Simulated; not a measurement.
**G0W0 on several functionals: NaSrCeSbO6 (F-43m)**

How much of the starting functional survives in the G0W0 gap of NaSrCeSbO6 (F-43m)?

Calculated with an electronic-structure code; G0W0 on several functionals, plane waves, PAW.

In doubt: one-shot GW on d or f shells is unsure, so the values of those runs are not to be relied on.

### Step 1. Starting point

The structure is cubic, space group F-43m (No. 216). The conventional cell has a = 8.420 Å, b = 8.420 Å, c = 8.420 Å, α = 90.00°, β = 90.00°, γ = 90.00°. Na has 12 O at 2.98 Å nearest. Nearest to Sr lie 12 O at 2.98 Å. Ce has 6 O at 2.21 Å nearest. Sb has 6 O at 2.00 Å nearest. O has 1 Sb at 2.00 Å and 1 Ce at 2.21 Å and 2 Sr at 2.98 Å and 2 Na at 2.98 Å nearest. Farther neighbours and most contacts between anions are not listed.

The cell and positions are those that the Materials Project relaxed with its own functionals (PBE, PBE+U or r2SCAN), kept fixed. Spin-orbit coupling is left out unless a step names it.

### Step 2. G0W0 on PBE

G0W0 replaces the xc potential by the self-energy, built once from these orbitals. Only a window of levels is corrected, while the sums run over the empty bands that the input names. This step takes PAW set soft_1 files.

This step: G0W0 on PBE, plane waves, PAW; PAW set soft_1.

The input, input.yaml:

```yaml
crystal:
  lattice:
    - [0.0, 4.20998119, 4.20998119]
    - [4.20998119, 0.0, 4.20998119]
    - [4.20998119, 4.20998119, 0.0]
  atoms:
    - { symbol: Na, position: [0.75, 0.75, 0.75] }
    - { symbol: Sr, position: [0.25, 0.25, 0.25] }
    - { symbol: Ce, position: [0.0, 0.0, 0.0] }
    - { symbol: Sb, position: [0.5, 0.5, 0.5] }
    - { symbol: O, position: [0.73748545, 0.26251455, 0.26251455] }
    - { symbol: O, position: [0.26251455, 0.73748545, 0.73748545] }
    - { symbol: O, position: [0.73748545, 0.73748545, 0.26251455] }
    - { symbol: O, position: [0.26251455, 0.26251455, 0.73748545] }
    - { symbol: O, position: [0.26251455, 0.73748545, 0.26251455] }
    - { symbol: O, position: [0.73748545, 0.26251455, 0.73748545] }
kpoints:
  mp_grid: { grid: [4, 4, 4] }
hamiltonian:
  xc: pbe
  pseudopotentials: { kind: paw, paw: { folder: soft_1 } }
scf:
  occupations: { method: fixed }
gw:
  n_empty_bands: 818
  ecut_chi: 180.0
  qp_bands: [v3, c3]
  qp_kpoints: band_edges
  screening: { model: contour_deformation }
```

Started as:

```sh
> dft run input.yaml --threads 2 --pin off --max-ram 92160MiB --backend cuda --events-out ev --progress --plain --runs-dir out --devices 1 --max-vram 13GiB
```

Numbers of over 12 decimals in the logs are rounded to 6 here.

The program printed:

```text
GPUs: using 1 of 1 available (devices: 1).
Engine: dft, x86_64-unknown-linux-gnu
Pseudopotentials: kind: paw
Pseudopotential: Na, paw, valence charge 9, recommended cutoff 420 eV (normal), soft_1/Na.paw
Pseudopotential: Sr, paw, valence charge 10, recommended cutoff 420 eV (normal), soft_1/Sr.paw
Pseudopotential: Ce, paw, valence charge 12, recommended cutoff 420 eV (normal), soft_1/Ce.paw
Pseudopotential: Sb, paw, valence charge 15, recommended cutoff 420 eV (normal), soft_1/Sb.paw
Pseudopotential: O, paw, valence charge 6, recommended cutoff 420 eV (normal), soft_1/O.paw
Functional definition: PBE
  parameter kappa = 0.804
  parameter beta = 0.066725
  exchange = pbe_x(kappa = kappa, mu = beta*pi^2/3)
  correlation = pbe_c(beta = beta)
device memory: the entry about to start is reckoned to put 2.0 GiB on a device that reports 39.8 GiB free (of which the cap on the GPU budget leaves the run 13.0 GiB)
GPU FFT provider: cuFFT
GPU libraries: cuBLAS 13.8.2, cuFFT 12.4.0, cuSOLVER 12.3.4
Crystal: 10 atoms, lattice volume = 149.235 Å³
Basis set: ecut = 420 eV, 2891 PW (Γ)
Bands: 51, of which v1, the nominal top of the filled ones, is band 41 counted from 1 (40 counted from 0)
Symmetry: 24 space group operations
Space group: F-43m (ITA 216), of the structure as read, at distance tolerance 5.3e-5 Å
k-points: 8 of 64 (time reversal used)
Non-local potential: Na, projectors of the file, l = 0: 3, l = 1: 2, l = 2: 1
Non-local potential: Sr, projectors of the file, l = 0: 3, l = 1: 2, l = 2: 2
Non-local potential: Ce, projectors of the file, l = 0: 3, l = 1: 2, l = 2: 2, l = 3: 3
Non-local potential: Sb, projectors of the file, l = 0: 2, l = 1: 2, l = 2: 2, l = 3: 1
Non-local potential: O, projectors of the file, l = 0: 2, l = 1: 2, l = 2: 1
PAW form: soft (Blöchl's): semilocal exchange-correlation on the pseudo side does not see the compensation charge
PAW one-centre angular grid: Na, 110 points (default); XC on 64 Gauss nodes
PAW one-centre angular grid: Sr, 110 points (default); XC on 64 Gauss nodes
PAW one-centre angular grid: Ce, 590 points (default); XC on 64 Gauss nodes
PAW one-centre angular grid: Sb, 590 points (default); XC on 64 Gauss nodes
PAW one-centre angular grid: O, 110 points (default); XC on 64 Gauss nodes
Initial density: superposition of atomic densities (chi_scale 0.1, normalization cell, long waves kept (reshape's long-wave potential 0.01 eV rms))
Initial wavefunctions: pseudopotential atomic-orbital guess
GPU buffer pool allocated for 64000 grid points (all kernels)
GPU transforms: local potential and band sums: pruned to the plane-wave sphere, on 40×40×40
Functional: x = pbe(κ = 0.804, μ = 0.219515), c = pbe(β = 0.066725)
SCF iter   1: F=—  HF=-21510.296999 eV  |F-HF|=—  |Δ(HF+E_count)|=         —  Δρ=1.95e-1  dr2=1.10e2  ethr=3.10e-3  ⟨swp⟩=4.8  Hψ=1453  notcnv=0  defer=52
preconditioner: auto → Resta (q_TF=auto, 2.469 Å⁻¹)  ε∞=4.8  [insulator: Δε(μ)=0.000 eV  Ē_g=13.548 eV  n_scr=26 (ndim 8)  ℏωp=26.5 eV  f_vac=0.000  ε∞_Penn≈4.8]
SCF iter   2: F=—  HF=-21521.554758 eV  |F-HF|=—  |Δ(HF+E_count)|=    1.13e1  Δρ=1.60e-1  dr2=4.23e1  ethr=3.10e-3  ⟨swp⟩=5.5  Hψ=1407  notcnv=0  defer=60
SCF iter   3: F=—  HF=-21509.763351 eV  |F-HF|=—  |Δ(HF+E_count)|=    1.18e1  Δρ=9.31e-2  dr2=1.48e1  ethr=3.10e-3  ⟨swp⟩=3.5  Hψ=907  notcnv=0  defer=46
SCF iter   4: F=—  HF=-21504.507448 eV  |F-HF|=—  |Δ(HF+E_count)|=    5.26e0  Δρ=2.40e-2  dr2=1.84e0  ethr=3.10e-3  ⟨swp⟩=4.4  Hψ=1222  notcnv=0  defer=33
SCF iter   5: F=—  HF=-21504.874596 eV  |F-HF|=—  |Δ(HF+E_count)|=   3.67e-1  Δρ=6.29e-2  dr2=8.94e0  ethr=2.24e-3  ⟨swp⟩=2.0  Hψ=585  notcnv=0  defer=24  recentre
SCF iter   6: F=—  HF=-21504.918849 eV  |F-HF|=—  |Δ(HF+E_count)|=   4.43e-2  Δρ=3.67e-2  dr2=2.81e0  ethr=2.24e-3  ⟨swp⟩=4.6  Hψ=943  notcnv=0  defer=36
SCF iter   7: F=—  HF=-21504.542864 eV  |F-HF|=—  |Δ(HF+E_count)|=   3.76e-1  Δρ=2.53e-2  dr2=1.35e0  ethr=2.24e-3  ⟨swp⟩=3.0  Hψ=476  notcnv=0  defer=35
SCF iter   8: F=—  HF=-21504.310785 eV  |F-HF|=—  |Δ(HF+E_count)|=   2.32e-1  Δρ=8.35e-3  dr2=1.48e-1  ethr=1.65e-3  ⟨swp⟩=2.8  Hψ=489  notcnv=0  defer=43
SCF iter   9: F=—  HF=-21504.290899 eV  |F-HF|=—  |Δ(HF+E_count)|=   1.99e-2  Δρ=1.28e-3  dr2=3.34e-3  ethr=1.80e-4  ⟨swp⟩=2.2  Hψ=465  notcnv=0  defer=48
SCF iter  10: F=—  HF=-21504.290833 eV  |F-HF|=—  |Δ(HF+E_count)|=   6.65e-5  Δρ=3.44e-4  dr2=2.25e-4  ethr=4.07e-6  ⟨swp⟩=2.1  Hψ=731  notcnv=0  defer=59
SCF iter  11: F=—  HF=-21504.290817 eV  |F-HF|=—  |Δ(HF+E_count)|=   1.57e-5  Δρ=2.40e-4  dr2=1.19e-4  ethr=2.74e-7  ⟨swp⟩=2.0  Hψ=719  notcnv=0  defer=58
SCF iter  12: F=—  HF=-21504.290802 eV  |F-HF|=—  |Δ(HF+E_count)|=   1.48e-5  Δρ=7.00e-5  dr2=9.65e-6  ethr=1.45e-7  ⟨swp⟩=2.0  Hψ=407  notcnv=0  defer=51
SCF iter  13: F=—  HF=-21504.290801 eV  |F-HF|=—  |Δ(HF+E_count)|=   1.23e-6  Δρ=1.16e-5  dr2=2.49e-7  ethr=1.18e-8  ⟨swp⟩=1.0  Hψ=402  notcnv=0  defer=22
SCF iter  14: F=-21504.290801 eV  HF=-21504.290801 eV  |F-HF|=8.92e-8  |Δ(HF+E_count)|=   9.73e-9  Δρ=6.84e-6  dr2=8.52e-8  ethr=1.22e-10  ⟨swp⟩=14.0  Hψ=1776  notcnv=0
SCF 1 converged in 14 iterations: F = -21504.290801 eV  dr2 = 8.52e-8
[...]
E_kinetic    = 1763.246038
  E_local      = -6256.420330  (includes V_loc(G=0)·N_el)
  E_nonlocal   = 1316.531784
  E_hartree    = 2270.541254
  E_xc         = -890.452703
  E_vxc        = -1018.556751  (∫ρ·V_xc dr)
  E_paw        = -14082.051062  (= ΣΔE_a)
  E_vpaw       = -846.751136  (= ΣTr[D̂ρ^β])
  E_aug_tail   = 0.004744  (compensation charges beyond the density's cutoff)
  E_ewald      = -5625.690528
  E_smearing   = -0.000000  (= −TS)
  E_closure    = -0.000000  (closes the sum)
  Σ components = -21504.290801   (vs F -21504.290801, Δ=0.00e0)
--- Band table (eV; the first three rows and the last of 8) ---
  k-point 0: bands = [... 37 lower, 6.2777, 7.3787, 7.3787, 7.3787, 9.3763, 9.6842, 9.6842, 9.6842, ... 6 higher]
  k-point 1: bands = [... 37 lower, 6.4064, 7.1847, 7.1847, 7.1991, 9.3837, 9.6588, 9.6588, 9.7192, ... 6 higher]
  k-point 2: bands = [... 37 lower, 6.6509, 6.9066, 6.9536, 6.9536, 9.3897, 9.5808, 9.6389, 9.6389, ... 6 higher]
  k-point 7: bands = [... 37 lower, 6.2470, 6.3058, 6.9006, 7.0548, 9.3946, 9.6272, 9.6618, 9.6643, ... 6 higher]
--- G₀W₀: contour deformation, 7 samples at zero and on the imaginary axis and 2 off it, 64 q-points, 818 empty bands' worth ---
  eigenvalues of the whole cell's RPA ε∞ on this k-mesh (on a slab, of 1 + 4πα/V) = 4.4056, 4.4056, 4.4056; static W/v taken at q = 0 is 0.226986
  bands read: the sum over 859 bands ends inside a degenerate multiplet in 2 slots, whose members it reads at an even weight; the widest, k=0: bands 858 to 860 (counted from 1) at 2/3 each
  gw.qp_kpoints: band_edges: 8 of 8 stored k-points solved, in 1 pass; an edge of the gap read off the rows below is read off those points alone
  `?` marks the rows in doubt; gw_qp.tsv's column doubts and the gw_qp event give each row's grounds
    ik  band        ε_KS         Σx   Σc(E_QP)       V_xc       Z   E_QP_lin       E_QP  E_QP is
     0    39      7.3787   -25.9839     4.6341   -20.6721  0.7132     6.6894     6.7011  root
     0    40      7.3787   -25.9839     4.6341   -20.6721  0.7132     6.6894     6.7011  root
     0    41      7.3787   -25.9839     4.6341   -20.6721  0.7132     6.6894     6.7011  root
     0    42      9.3763   -22.4594   -12.9717   -37.3485  0.5705    11.6479    11.2937  root ?
     0    43      9.6842   -23.6925   -12.1231   -37.6841  0.5709    11.8883    11.5528  root ?
     0    44      9.6842   -23.6925   -12.1231   -37.6841  0.5709    11.8883    11.5528  root ?
     1    39      7.1847   -25.6930     4.5498   -20.4600  0.7124     6.4892     6.5016  root
     1    40      7.1847   -25.6930     4.5498   -20.4600  0.7124     6.4892     6.5016  root
     1    41      7.1991   -25.8499     4.5234   -20.6748  0.7094     6.5364     6.5476  root
     1    42      9.3837   -22.5270   -13.0085   -37.4520  0.5696    11.6575    11.3001  root ?
     1    43      9.6588   -23.6460   -12.1830   -37.7125  0.5717    11.8790    11.5425  root ?
     1    44      9.6588   -23.6460   -12.1830   -37.7125  0.5717    11.8790    11.5425  root ?
     2    39      6.9066   -25.7121     4.4367   -20.6615  0.7009     6.2817     6.2926  root
     2    40      6.9536   -25.7177     4.2261   -20.8386  0.7169     6.2895     6.3007  root
     2    41      6.9536   -25.7177     4.2261   -20.8386  0.7169     6.2895     6.3007  root
     2    42      9.3897   -22.5775   -13.0420   -37.5350  0.5688    11.6653    11.3052  root ?
     2    43      9.5808   -24.0095   -10.9407   -36.9098  0.5993    11.8327    11.5404  root ?
     2    44      9.6389   -23.6327   -12.2224   -37.7506  0.5723    11.8716    11.5343  root ?
     3    39      6.9908   -25.4657     4.5231   -20.2587  0.7094     6.2937     6.3069  root
     3    40      6.9908   -25.4657     4.5231   -20.2587  0.7094     6.2937     6.3069  root
     3    41      7.3639   -25.9446     4.6327   -20.6323  0.7130     6.6727     6.6845  root
     3    42      9.3859   -22.5463   -13.0206   -37.4830  0.5693    11.6604    11.3021  root ?
     3    43      9.6600   -23.6349   -12.1259   -37.6419  0.5724    11.8748    11.5412  root ?
     3    44      9.6600   -23.6349   -12.1259   -37.6419  0.5724    11.8748    11.5412  root ?
     4    39      6.6720   -25.3531     4.3728   -20.3191  0.7069     5.9974     6.0107  root
     4    40      6.6942   -25.2775     4.2338   -20.3654  0.7153     6.0027     6.0159  root
     4    41      7.1902   -25.7637     4.5365   -20.5556  0.7115     6.5068     6.5187  root
     4    42      9.3923   -22.6024   -13.0559   -37.5732  0.5685    11.6687    11.3073  root ?
     4    43      9.6284   -23.6662   -12.1052   -37.6769  0.5751    11.8674    11.5340  root ?
     4    44      9.6452   -23.6483   -12.1917   -37.7326  0.5724    11.8745    11.5378  root ?
     5    39      6.9033   -25.7001     4.1634   -20.9058  0.7156     6.2621     6.2725  root
     5    40      6.9876   -25.3166     4.5364   -20.0673  0.7128     6.2604     6.2748  root
     5    41      7.0081   -25.6513     4.4788   -20.5234  0.7063     6.3471     6.3590  root
     5    42      9.3905   -22.5887   -13.0445   -37.5486  0.5687    11.6663    11.3059  root ?
     5    43      9.6259   -23.6362   -12.1487   -37.6915  0.5747    11.8673    11.5326  root ?
     5    44      9.6767   -23.6614   -12.1099   -37.6419  0.5715    11.8812    11.5473  root ?
     6    39      6.3137   -25.1702     4.1743   -20.3750  0.7057     5.6804     5.6928  root
     6    40      6.3137   -25.1702     4.1743   -20.3750  0.7057     5.6804     5.6928  root
     6    41      7.3491   -25.9069     4.6317   -20.5940  0.7129     6.6561     6.6681  root
     6    42      9.3935   -22.6084   -13.0635   -37.5866  0.5684    11.6702    11.3082  root ?
     6    43      9.6175   -23.6385   -12.1815   -37.7292  0.5741    11.8624    11.5267  root ?
     6    44      9.6175   -23.6385   -12.1815   -37.7292  0.5741    11.8624    11.5267  root ?
     7    39      6.3058   -25.0350     4.3921   -19.9243  0.7099     5.5695     5.5872  root
     7    40      6.9006   -25.2401     4.4883   -20.0468  0.7122     6.1817     6.1957  root
     7    41      7.0548   -25.5942     4.5389   -20.3777  0.7090     6.3643     6.3772  root
     7    42      9.3946   -22.6232   -13.0694   -37.6069  0.5682    11.6717    11.3090  root ?
     7    43      9.6272   -23.5778   -12.1990   -37.6766  0.5732    11.8617    11.5270  root ?
     7    44      9.6618   -23.7029   -12.1995   -37.7887  0.5716    11.8876    11.5481  root ?
[key lines of the parts left out:]
SCF converged after 14 iterations
Free energy (F): -21504.290801 eV
Fermi energy:    7.378698 eV
```

The job ended after 72 s (1 × NVIDIA H100 80GB HBM3 (shared by 6 runs) with 2 threads of AMD EPYC 7R13 (Zen 3), shared host; peak memory 2.7 GiB).

Reading the cycles: dr2 is the Hartree energy of the density residual (eV), the measure of convergence; HF is the Harris–Foulkes estimate of the energy, which meets the free energy F at convergence.

Numbers from this step:

| Quantity | Value |
| --- | --- |
| bands summed | 859 |
| RPA ε∞ on this mesh (eigenvalues) | 4.406, 4.406, 4.406 |
| plane waves in the screening matrix | 869 |
| q-points in the mesh | 64 |
| G0W0 gap on the mesh | 4.593 eV |
| k of the valence top | 0, 0, 0 |
| k of the conduction bottom | 0, 0, 0 |
| starting gap on the mesh | 1.998 eV |
| Z at the valence top | 0.7132 |
| Z at the conduction bottom | 0.5705 |
| least direct G0W0 gap on the computed points | 4.593 eV |

The gap on the mesh goes from 2.00 eV to 4.59 eV, a correction of +2.60 eV. The program marks an edge row as in doubt. Between the two edge states, bare exchange in place of the xc potential would open the gap by 20.20 eV, and correlation takes back 17.61 eV.

(Continued in part 2 of 2.)

[Paths, hosts, dates, memory and timing lines, banners, echoed tables and standing remarks are left out of the program output.]

[Logs are printed without paths, hosts, clocks, repeated set-up lines and the standing remarks that a program may print on its own settings, such as how far it seeks lower states.]

[Runs of the session that timed out or met a known fault of the program may be left out.]

[Cells called generated may have been cut or substituted from an entry of the Crystallography Open Database or the Materials Project.]

[Hosts, paths, dates, database ids (printed as entryN), source tags and the programs' standing remarks are cut or masked in the printed files.]
